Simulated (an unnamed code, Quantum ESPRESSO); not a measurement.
# 1T-PdS2, layer by layer, part 6 of 8

What does each added layer of 1T-PdS2 bring in screening, and what does it do to the gap?

Quantum ESPRESSO 7.5; plane-wave DFT, PBE, GBRV ultrasoft pseudopotentials; geometry by the unnamed code with PAW datasets.

So far. Step 14 (Bands along a path, 2 layers: no field): Along this path the valence top lies near Γ and the conduction bottom between Γ and M.

**16. Relaxation with the unnamed code, 3 layers**

Level of this step: plane-wave DFT, PBE-D3(BJ), unnamed-code PAW (unnamed code).

System of this step: 1T-PdS2, 3 layers, AA stacking. The cell holds 9 atoms: 6 S and 3 Pd. Its edges and angles: a = 3.550 Å, b = 3.550 Å, c = 30.135 Å, α = 90.0°, β = 90.0°, γ = 120.0°. It derives from PdS2. Vacuum lies along c.

Input file input.yaml:

```yaml
crystal:
  lattice:
    - [3.55, 0.0, 0.0]
    - [-1.775, 3.0743901834, 0.0]
    - [0.0, 0.0, 30.1347896676]
  atoms:
    - { symbol: S, position: [0.6666666667, 0.3333333333, 0.2820660139] }
    - { symbol: Pd, position: [0.0, 0.0, 0.3182080153] }
    - { symbol: S, position: [0.3333333333, 0.6666666667, 0.3543500167] }
    - { symbol: S, position: [0.6666666667, 0.3333333333, 0.4638579986] }
    - { symbol: Pd, position: [0.0, 0.0, 0.5] }
    - { symbol: S, position: [0.3333333333, 0.6666666667, 0.5361420014] }
    - { symbol: S, position: [0.6666666667, 0.3333333333, 0.6456499833] }
    - { symbol: Pd, position: [0.0, 0.0, 0.6817919847] }
    - { symbol: S, position: [0.3333333333, 0.6666666667, 0.7179339861] }
kpoints:
  mp_grid: { grid: [12, 12, 1] }
hamiltonian:
  xc: pbe
  dispersion: d3bj
scf:
  occupations: { method: fermi_dirac, width: 0.05 }
  convergence: { dr2_threshold: 1.0e-08 }
efield:
  axis: 3
  dipole_correction: true
  ramp_position: 0.97
  ramp_width: 0.04
relax:
  f_tol: 0.01
  cell: { fix: [c, alpha, beta] }
output:
  write_potential: true
  write_density: true
  volumetric_format: npy
```

Started as:

```sh
$ dft run input.yaml --threads 4 --pin off --max-ram 8192MiB --backend cpu --events-out ev --progress --plain --runs-dir out
```

Numbers of over 12 decimals in the logs are rounded to 6 here.

Log:

```text
[...]
Crystal: 9 atoms, lattice volume = 328.894 Å³
Basis set: ecut = 420 eV, 6347 PW (Γ), exchange–correlation on 48×48×432 points (8 copies of the dense FFT grid, shifted against one another)
Bands: 54, of which v1, the nominal top of the filled ones, is band 45 counted from 1 (44 counted from 0)
Symmetry: 6 space group operations
k-points: 19 of 144 (time reversal used)
[...]
SCF iter   1: F=—  HF=-26334.664448 eV  |F-HF|=—  |Δ(HF+E_count)|=         —  Δρ=3.15e-3  dr2=2.12e-2  ethr=1.77e-3  p=-0.000 e·Å  D=-4.97e-6 V/Å  ΔV_dip=0.00 eV  dr2_dipole=1.29e-6  V_vac-E_F(+/−)=5.69/5.69 eV  ⟨swp⟩=11.9  Hψ=5543  notcnv=0
[...]
SCF iter  11: F=-26334.662679 eV  HF=-26334.662679 eV  |F-HF|=4.51e-9  |Δ(HF+E_count)|=   3.00e-9  Δρ=9.21e-7  dr2=7.49e-9  ethr=1.11e-11  p=-0.000 e·Å  D=-1.80e-6 V/Å  ΔV_dip=0.00 eV  dr2_dipole=1.16e-9  V_vac-E_F(+/−)=5.46/5.46 eV  ⟨swp⟩=7.5  Hψ=7032  notcnv=0
SCF 1 converged in 11 iterations: F = -26334.662679 eV  dr2 = 7.49e-9
[...]
relax step   1: F+E_penalty+E_count = -26334.66267936 eV  Δ(F+E_penalty+E_count) = +0.000e0 eV  max|allowed force component| = 1.776e0 eV/Å  Δτ_max = 0.0000 Å  P = +4.659 GPa  Ω = 328.894 Å³  fix = [c, alpha, beta]  reactions: c +4.684 GPa  (11 SCF iters, accepted)
Crystal: 9 atoms, lattice volume = 324.050 Å³
Basis set: ecut = 420 eV, 6311 PW (Γ), exchange–correlation on 48×48×432 points (8 copies of the dense FFT grid, shifted against one another)
[...]
SCF iter  13: F=-26335.459193 eV  HF=-26335.459193 eV  |F-HF|=5.46e-10  |Δ(HF+E_count)|=   1.39e-9  Δρ=5.07e-7  dr2=1.14e-9  ethr=1.11e-11  p=0.000 e·Å  D=6.37e-7 V/Å  ΔV_dip=-0.00 eV  dr2_dipole=2.73e-11  V_vac-E_F(+/−)=5.57/5.57 eV  ⟨swp⟩=7.4  Hψ=6515  notcnv=0
SCF 2 converged in 13 iterations: F = -26335.459193 eV  dr2 = 1.14e-9
relax step   2: F+E_penalty+E_count = -26335.45919269 eV  Δ(F+E_penalty+E_count) = -7.965e-1 eV  max|allowed force component| = 2.219e-1 eV/Å  Δτ_max = 0.1919 Å  P = +0.115 GPa  Ω = 324.050 Å³  energy of the carried Pulay correction = +4.821e-4 eV  fix = [c, alpha, beta]  reactions: c -0.107 GPa  (13 SCF iters, accepted)
Crystal: 9 atoms, lattice volume = 321.258 Å³
Basis set: ecut = 420 eV, 6227 PW (Γ), exchange–correlation on 48×48×432 points (8 copies of the dense FFT grid, shifted against one another)
[...]
SCF iter  11: F=-26335.522635 eV  HF=-26335.522635 eV  |F-HF|=2.36e-8  |Δ(HF+E_count)|=   8.32e-8  Δρ=1.61e-6  dr2=4.64e-9  ethr=1.11e-11  p=-0.000 e·Å  D=-4.72e-7 V/Å  ΔV_dip=0.00 eV  dr2_dipole=4.89e-12  V_vac-E_F(+/−)=5.53/5.53 eV  ⟨swp⟩=7.3  Hψ=7297  notcnv=0
SCF 3 converged in 11 iterations: F = -26335.522635 eV  dr2 = 4.64e-9
relax step   3: F+E_penalty+E_count = -26335.52263458 eV  Δ(F+E_penalty+E_count) = -6.344e-2 eV  max|allowed force component| = 1.012e-1 eV/Å  Δτ_max = 0.1941 Å  P = -0.101 GPa  Ω = 321.258 Å³  energy of the carried Pulay correction = +7.632e-4 eV  fix = [c, alpha, beta]  reactions: c -0.723 GPa  (11 SCF iters, accepted)
[...]
relax step   4: F+E_penalty+E_count = -26335.57974993 eV  Δ(F+E_penalty+E_count) = -5.712e-2 eV  max|allowed force component| = 7.976e-2 eV/Å  Δτ_max = 0.1930 Å  P = -0.220 GPa  Ω = 322.933 Å³  energy of the carried Pulay correction = +5.943e-4 eV  fix = [c, alpha, beta]  reactions: c -0.811 GPa  (13 SCF iters, accepted)
[...]
relax step   5: F+E_penalty+E_count = -26335.63737449 eV  Δ(F+E_penalty+E_count) = -5.762e-2 eV  max|allowed force component| = 7.400e-2 eV/Å  Δτ_max = 0.1909 Å  P = -0.185 GPa  Ω = 324.247 Å³  energy of the carried Pulay correction = +4.623e-4 eV  fix = [c, alpha, beta]  reactions: c -0.766 GPa  (10 SCF iters, accepted)
[...]
relax step   6: F+E_penalty+E_count = -26335.68647992 eV  Δ(F+E_penalty+E_count) = -4.911e-2 eV  max|allowed force component| = 5.973e-2 eV/Å  Δτ_max = 0.1928 Å  P = -0.160 GPa  Ω = 326.442 Å³  energy of the carried Pulay correction = +2.431e-4 eV  fix = [c, alpha, beta]  reactions: c -0.539 GPa  (10 SCF iters, accepted)
[...]
relax step   7: F+E_penalty+E_count = -26335.70166973 eV  Δ(F+E_penalty+E_count) = -1.519e-2 eV  max|allowed force component| = 3.000e-2 eV/Å  Δτ_max = 0.1173 Å  P = -0.036 GPa  Ω = 328.556 Å³  energy of the carried Pulay correction = +3.334e-5 eV  fix = [c, alpha, beta]  reactions: c -0.150 GPa  (10 SCF iters, accepted)
[...]
relax step   8: F+E_penalty+E_count = -26335.70306911 eV  Δ(F+E_penalty+E_count) = -1.399e-3 eV  max|allowed force component| = 3.862e-2 eV/Å  Δτ_max = 0.0557 Å  P = -0.015 GPa  Ω = 329.345 Å³  energy of the carried Pulay correction = -4.461e-5 eV  fix = [c, alpha, beta]  reactions: c -0.020 GPa  (8 SCF iters, accepted)
[...]
relax step   9: F+E_penalty+E_count = -26335.70330480 eV  Δ(F+E_penalty+E_count) = -2.357e-4 eV  max|allowed force component| = 1.965e-3 eV/Å  Δτ_max = 0.0079 Å  P = -0.001 GPa  Ω = 329.422 Å³  energy of the carried Pulay correction = -5.217e-5 eV  fix = [c, alpha, beta]  reactions: c -0.000 GPa  (6 SCF iters, accepted)
[...]
SCF iter   4: F=-26335.703344 eV  HF=-26335.703344 eV  |F-HF|=1.90e-8  |Δ(HF+E_count)|=   1.26e-6  Δρ=2.73e-7  dr2=7.80e-10  ethr=1.11e-11  p=0.000 e·Å  D=2.55e-6 V/Å  ΔV_dip=-0.00 eV  dr2_dipole=1.92e-11  V_vac-E_F(+/−)=5.48/5.48 eV  ⟨swp⟩=14.9  Hψ=7031  notcnv=0
SCF 10 converged in 4 iterations: F = -26335.703344 eV  dr2 = 7.80e-10
relax step  10: F+E_penalty+E_count = -26335.70334396 eV  Δ(F+E_penalty+E_count) = -3.915e-5 eV  max|allowed force component| = 1.949e-3 eV/Å  Δτ_max = 0.0000 Å  P = -0.003 GPa  Ω = 329.422 Å³  fix = [c, alpha, beta]  reactions: c -0.003 GPa  stress off target by 2.65e-3 GPa on what of the cell is left free  SCF on the basis re-selected at this cell (its energy is not comparable with the rows above)  (4 SCF iters)
[...]
SCF converged after 4 iterations
Free energy (F): -26335.703344 eV
[...]
Internal energy: -26335.682570 eV  (E = F + TS)
E sigma→0 (E₀):  -26335.692957 eV
Entropy (-TS):   -0.020774 eV (-2.308 meV/atom)
Fermi energy:    2.284361 eV
Dipole field:    D = -0.000002 V/Å  (p = -0.000004 e·Å, saw-weighted, corrected)
Work function:   Φ+ = 5.4839 eV   Φ− = 5.4839 eV
[...]
--- Forces (eV/Å), atoms counted from 1 ---
  atom   1  S      0.00000000    -0.00000000     0.00083222
  atom   2  Pd     0.00000000     0.00000000    -0.00041008
  atom   3  S     -0.00000000     0.00000000    -0.00032122
  atom   4  S      0.00000000    -0.00000000    -0.00195021
  atom   5  Pd    -0.00000000     0.00000000    -0.00037898
  atom   6  S     -0.00000000     0.00000000     0.00119651
  atom   7  S      0.00000000    -0.00000000     0.00106313
  atom   8  Pd     0.00000000    -0.00000000     0.00070588
  atom   9  S     -0.00000000     0.00000000    -0.00074521
  max |Σ_I F_I| component: 7.96e-6 eV/Å
--- Stress (GPa, compression-positive) ---
       -0.002654      -0.000000      -0.000000
       -0.000000      -0.002654       0.000000
       -0.000000       0.000000      -0.002845
  P = ⅓ Tr σ = -0.0027 GPa (-0.027 kbar)
--- Band table (eV; the first three rows and the last of 19) ---
  k-point 0: bands = [... 41 lower, 1.3605, 1.3605, 1.7682, 2.6175, 3.2949, 3.2949, 3.8229, 3.8229, ... 5 higher]
  k-point 1: bands = [... 41 lower, 1.2168, 1.3708, 2.0971, 2.4009, 3.1861, 3.3032, 3.5217, 3.7495, ... 5 higher]
  k-point 2: bands = [... 41 lower, 1.0877, 1.3302, 1.5691, 2.1754, 2.9903, 3.0695, 3.1043, 3.6082, ... 5 higher]
  k-point 18: bands = [... 41 lower, 0.1633, 0.1634, 0.5760, 0.5761, 2.3389, 2.3389, 3.1735, 3.1736, ... 5 higher]
--- Relaxed structure (9 steps of the walk, 9 accepted, 1 SCFs on fresh bases) ---
[...]
cell:  # Å, volume = 329.4222 Å³
    - [3.552851, 0, 0]
    - [-1.776426, 3.076859, 0]
    - [0, 0, 30.1347896676]
  atoms:
    - { symbol: S, position: [0.666667, 0.333333, 0.308083] }
    - { symbol: Pd, position: [1.968611035420947e-17, 0, 0.349541] }
    - { symbol: S, position: [0.333333, 0.666667, 0.390019] }
    - { symbol: S, position: [0.666667, 0.333333, 0.459149] }
    - { symbol: Pd, position: [0, 0, 0.500012] }
    - { symbol: S, position: [0.333333, 0.666667, 0.540875] }
    - { symbol: S, position: [0.666667, 0.333333, 0.609969] }
    - { symbol: Pd, position: [-1.969370997571762e-17, 0, 0.650447] }
    - { symbol: S, position: [0.333333, 0.666667, 0.691905] }
```

Run time: 54 s. Hardware: 4 threads of Intel Xeon Platinum 8559C (Emerald Rapids), shared host; peak memory 0.97 GiB.

Step by step:

```csv
step,energy less that of the first step (eV),largest force component (eV/Å),pressure (GPa),volume (Å³)
1,0.0000,1.7758,4.66,328.89
2,-0.7965,0.2219,0.12,324.05
3,-0.8600,0.1012,-0.10,321.26
4,-0.9171,0.0798,-0.22,322.93
5,-0.9747,0.0740,-0.19,324.25
6,-1.0238,0.0597,-0.16,326.44
7,-1.0390,0.0300,-0.04,328.56
8,-1.0404,0.0386,-0.01,329.35
9,-1.0406,0.0020,0.00,329.42
10*,-1.0407,0.0019,0.00,329.42
```

Relaxation steps marked * repeat the geometry before them on a plane-wave basis chosen anew for their cell, so energy and pressure can jump there.

```csv
cell as run,before,after,change
a (Å),3.550,3.553,+0.1 %
b (Å),3.550,3.553,+0.1 %
```

The atoms that moved most (Å, along periodic axes as changes of fractional coordinates times the final cell, across vacuum about the mean position):

```csv
atom,dx,dy,dz,length
S7,0.000,0.000,-1.075,1.075
S3,0.000,0.000,1.075,1.075
Pd8,0.000,0.000,-0.945,0.945
Pd2,0.000,0.000,0.944,0.944
S9,0.000,0.000,-0.784,0.784
S1,0.000,0.000,0.784,0.784
S6,0.000,0.000,0.143,0.143
S4,0.000,0.000,-0.142,0.142
```

This step gave:

| Item | Value |
| --- | --- |
| free energy | -26335.7033 eV |
| energy at zero smearing | -26335.6930 eV |
| smearing term TS | 0.02077 eV |
| Fermi energy | 2.284 eV |
| work function of the upper face | 5.484 eV |
| work function of the lower face | 5.484 eV |
| dipole along the normal | -3.71e-6 e·Å |

**17. Self-consistent run, 3 layers: no field**

Level of this step: plane-wave DFT, PBE, GBRV ultrasoft pseudopotentials (Quantum ESPRESSO 7.5).

Input file n3.f0.in:

```
&control
  prefix = 'n3.f0'
  outdir = './out'
  pseudo_dir = './pseudo'
  calculation = 'scf'
  tprnfor = .true.
  tefield = .true.
  dipfield = .true.
/
&system
  ibrav = 0
  nat = 9
  ntyp = 2
  ecutwfc = 40
  ecutrho = 200
  occupations = 'smearing'
  smearing = 'fd'
  degauss = 0.004
  edir = 3
  emaxpos = 0.97
  eopreg = 0.04
  eamp = 0.0
  nbnd = 46
/
&electrons
  conv_thr = 1e-09
  mixing_beta = 0.4
  electron_maxstep = 120
  mixing_mode = 'plain'
/
ATOMIC_SPECIES
  S   32.0600  s_pbe_v1.4.uspp.F.UPF
  Pd  106.4200  pd_pbe_v1.4.uspp.F.UPF
CELL_PARAMETERS angstrom
  3.55285115183931 0.00000000000000 0.00000000000000
  -1.77642557591965 3.07685935335765 0.00000000000000
  0.00000000000000 0.00000000000000 30.13478966760000
ATOMIC_POSITIONS crystal
  S   0.666666666667 0.333333333333 0.308082810921
  Pd  0.000000000000 -0.000000000000 0.349540954288
  S   0.333333333333 0.666666666667 0.390019370471
  S   0.666666666667 0.333333333333 0.459148910742
  Pd  0.000000000000 0.000000000000 0.500012176996
  S   0.333333333333 0.666666666667 0.540875161684
  S   0.666666666667 0.333333333333 0.609968628545
  Pd  -0.000000000000 -0.000000000000 0.650446949952
  S   0.333333333333 0.666666666667 0.691905036402
K_POINTS automatic
  12 12 1 0 0 0
```

Started as:

```sh
$ OMP_NUM_THREADS=1 mpirun -n 4 pw.x -nk 4 -in n3.f0.in > n3.f0.out
```

Log:

```text
[banner, memory and clock lines left out]
Program PWSCF v.7.5 starts
[...]
number of electrons       =        84.00
     number of Kohn-Sham states=           46
     kinetic-energy cutoff     =      40.0000  Ry
     charge density cutoff     =     200.0000  Ry
[...]
number of k points=    74  Fermi-Dirac smearing, width (Ry)=  0.0040
[...]
Dense  grid:   105977 G-vectors     FFT dimensions: (  32,  32, 270)
[...]
negative rho (up, down):  2.436E-01 0.000E+00
[...]
Starting wfcs are   60 randomized atomic wfcs
[...]
negative rho (up, down):  2.397E-01 0.000E+00
[...]
estimated scf accuracy    <      10.40180596 Ry
[...]
negative rho (up, down):  2.462E-01 0.000E+00
[...]
estimated scf accuracy    <       9.00945606 Ry
[...]
negative rho (up, down):  2.468E-01 0.000E+00
[...]
estimated scf accuracy    <      10.83483841 Ry
[...]
negative rho (up, down):  2.480E-01 0.000E+00
[...]
estimated scf accuracy    <       0.38904733 Ry
[...]
negative rho (up, down):  2.484E-01 0.000E+00
[...]
estimated scf accuracy    <       7.73004647 Ry
[...]
negative rho (up, down):  2.505E-01 0.000E+00
[...]
estimated scf accuracy    <       0.24171266 Ry
[...]
negative rho (up, down):  2.517E-01 0.000E+00
[...]
estimated scf accuracy    <       0.05563621 Ry
[...]
negative rho (up, down):  2.522E-01 0.000E+00
[...]
estimated scf accuracy    <       0.03956531 Ry
[...]
negative rho (up, down):  2.527E-01 0.000E+00
[...]
estimated scf accuracy    <       0.00993035 Ry
[...]
negative rho (up, down):  2.532E-01 0.000E+00
[...]
estimated scf accuracy    <       0.00167140 Ry
[...]
negative rho (up, down):  2.533E-01 0.000E+00
[...]
estimated scf accuracy    <       0.00052903 Ry
[...]
negative rho (up, down):  2.533E-01 0.000E+00
[...]
estimated scf accuracy    <       0.00008946 Ry
[...]
negative rho (up, down):  2.533E-01 0.000E+00
[...]
estimated scf accuracy    <       0.00053973 Ry
[...]
negative rho (up, down):  2.534E-01 0.000E+00
[...]
estimated scf accuracy    <       0.00000995 Ry
[...]
negative rho (up, down):  2.534E-01 0.000E+00
[...]
estimated scf accuracy    <       0.00000929 Ry
[...]
negative rho (up, down):  2.534E-01 0.000E+00
[...]
estimated scf accuracy    <       0.00000120 Ry
[...]
negative rho (up, down):  2.534E-01 0.000E+00
[...]
estimated scf accuracy    <       0.00000007 Ry
[...]
negative rho (up, down):  2.534E-01 0.000E+00
[...]
estimated scf accuracy    <       0.00000003 Ry
[...]
negative rho (up, down):  2.534E-01 0.000E+00
[...]
estimated scf accuracy    <       0.00000003 Ry
[...]
negative rho (up, down):  2.534E-01 0.000E+00
[...]
Total length         54.6686 bohr
[...]
estimated scf accuracy    <          4.4E-09 Ry
[...]
negative rho (up, down):  2.534E-01 0.000E+00
[...]
Computed dipole along edir(3) :
        Dipole               -0.0001 Ry au,         -0.0001 Debye
        Dipole field         -0.0000 Ry au,
        Potential amp.        0.0000 Ry
        Total length         54.6686 bohr
[...]
the Fermi energy is     2.1370 ev
!    total energy              =    -740.78532474 Ry
     estimated scf accuracy    <          4.7E-10 Ry
     smearing contrib. (-TS)   =      -0.00180142 Ry
     internal energy E=F+TS    =    -740.78352333 Ry
[...]
one-electron contribution =   -7072.62200161 Ry
     hartree contribution      =    3557.83088371 Ry
     xc contribution           =    -144.45662060 Ry
     ewald contribution        =    2918.46421517 Ry
     electric field correction =       0.00000000 Ry
     convergence has been achieved in  21 iterations
     negative rho (up, down):  2.534E-01 0.000E+00
[...]
Total force =     0.012054     Total SCF correction =     0.000120
[...]
```

This step gave:

| Item | Value |
| --- | --- |
| free energy | -10078.8978 eV |
| energy at zero smearing | -10078.8855 eV |
| Fermi energy | 2.137 eV |
| dipole along the normal | -2.08e-5 e·Å |
| valence top, on the run's zero | 2.487 eV |
| conduction bottom, on the run's zero | 2.198 eV |

By band count these two levels touch or overlap: there is no gap, and they are no band edges.

**18. Electrostatic potential, 3 layers**

Input file n3.f0.pot.in:

```
&inputpp
  prefix = 'n3.f0'
  outdir = './out'
  filplot = 'n3.f0.pot.dat'
  plot_num = 11
/
```

Started as:

```sh
$ OMP_NUM_THREADS=1 mpirun -n 4 pp.x -in n3.f0.pot.in > n3.f0.pot.out
```

Read from the output:

| Quantity | Value |
| --- | --- |
| work function of the upper face | 5.490 eV |
| slope of the potential above | 1.50e-5 eV/Å |
| upper vacuum line continued to the top atoms, over the Fermi level | 5.490 eV |
| work function of the lower face | 5.489 eV |
| slope of the potential below | -1.06e-5 eV/Å |
| lower vacuum line continued to the bottom atoms, over the Fermi level | 5.489 eV |

[end of part 6 of 8]

[Logs are printed without paths, hosts, clocks, repeated set-up lines and the standing remarks that a program may print on its own settings, such as how far it seeks lower states.]

[Hosts, paths, dates, database ids (printed as entryN), source tags and the programs' standing remarks are cut or masked in the printed files.]

[Maps of the electrostatic potential energy from the unnamed code leave out the sawtooth potential of an applied field or a dipole correction, so their vacuum need not be flat; planar profiles and work functions include it.]
